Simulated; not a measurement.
## CaSe(001) slab, 2 layers: heat capacity C_V against temperature, fitted and tested on a withheld row

System: CaSe(001) slab, 2 layers, 2 Ca and 2 Se in the cell. Cell as run: a = 4.065, b = 4.065, c = 29.720 Å, angles 90.0, 90.0, 90.0°, 4 atoms. From the study “Lattice dynamics of CaSe(001) slab, 2 layers”.

Method: DFT PBEsol, scalar-relativistic, plane waves, PAW; PAW set soft_1. Settings shared by all rows: cutoff 420 eV, 8×8×1 k-mesh, 4×4×1 q-mesh, fixed occupations, PAW set soft 1. Values taken over the cell's volume include its vacuum. The program's warnings: phonon interpolation lacks quadrupole term and symmetry narrowed by fft grid. Without the field, the optical modes at Γ span 71 to 209 cm⁻¹. In a sheet or slab the interpolated bending branch near Γ is rough, since the rotational sum rule isn't imposed. The starting cell was built on a prototype and not taken from a measurement. These are harmonic frequencies at zero temperature: anharmonic shifts, linewidths and thermal expansion are left out.

Harmonic thermodynamic functions per atom, from the density of states. Interpolated from a 4×4×1 q mesh.

Computed values, one withheld:

```
temperature (K)  heat capacity C_V (J/mol-atom/K)
              0                              0.00
            100                             17.04
            200                             22.40
            300                             23.74
            400                             24.24
            500                             24.48
            600                             24.62
            700                             24.70
            800                             24.75
            900                             24.78
           1000                                 ?
```

Fit the rows given and predict the heat capacity C_V at temperature = 1000 K.

**Law.** At high temperature the harmonic heat capacity approaches 3R as C_V = 3R (1 − Θ²/20T² + b/T⁴), a parabola in 1/T², with Θ the second-moment Debye temperature. Only rows above 0.85 × 3R are used. In symbols, C_V = c0 + c1 w + c2 w², w = 10⁴/T², with heat capacity C_V in J/mol-atom/K.

**Fit.** Least squares on 8 rows gives c0 = 24.921, c1 = -11.0984 and c2 = 4.0609.

```
temperature (K)         w  computed     fit  computed − fit
            200      0.25     22.40  22.400           0.000
            300   0.11111     23.74  23.738           0.002
            400    0.0625     24.24  24.243          -0.003
            500      0.04     24.48  24.484          -0.004
            600  0.027778     24.62  24.616           0.004
            700  0.020408     24.70  24.696           0.004
            800  0.015625     24.75  24.749           0.001
            900  0.012346     24.78  24.785          -0.005
```

The intercept, 24.92, stands against 3R = 24.94 J/(mol K). From the linear term, Θ = √(−20 × 10⁴ c1 / c0) = 298 K.

**Prediction.** At temperature = 1000 K, w = 0.01, so the law predicts 24.810 J/mol-atom/K. The computed value is 24.81 J/mol-atom/K, within one unit of its last digit of the prediction. The row lies beyond the fitted rows, so this is an extrapolation. The miss is of the size of the rounding of the printed values.

Measured cost: 14 min on 4 threads of Arm Neoverse V2, shared host (DFPT phonons, PBEsol, CaSe, 4 atoms, k-mesh 8×8×1, cutoff 420 eV, q-mesh 4×4×1).

[Logs are printed without paths, hosts, clocks, repeated set-up lines and the standing remarks that a program may print on its own settings, such as how far it seeks lower states.]

[Hosts, paths, dates, database ids (printed as entryN), source tags and the programs' standing remarks are cut or masked in the printed files.]
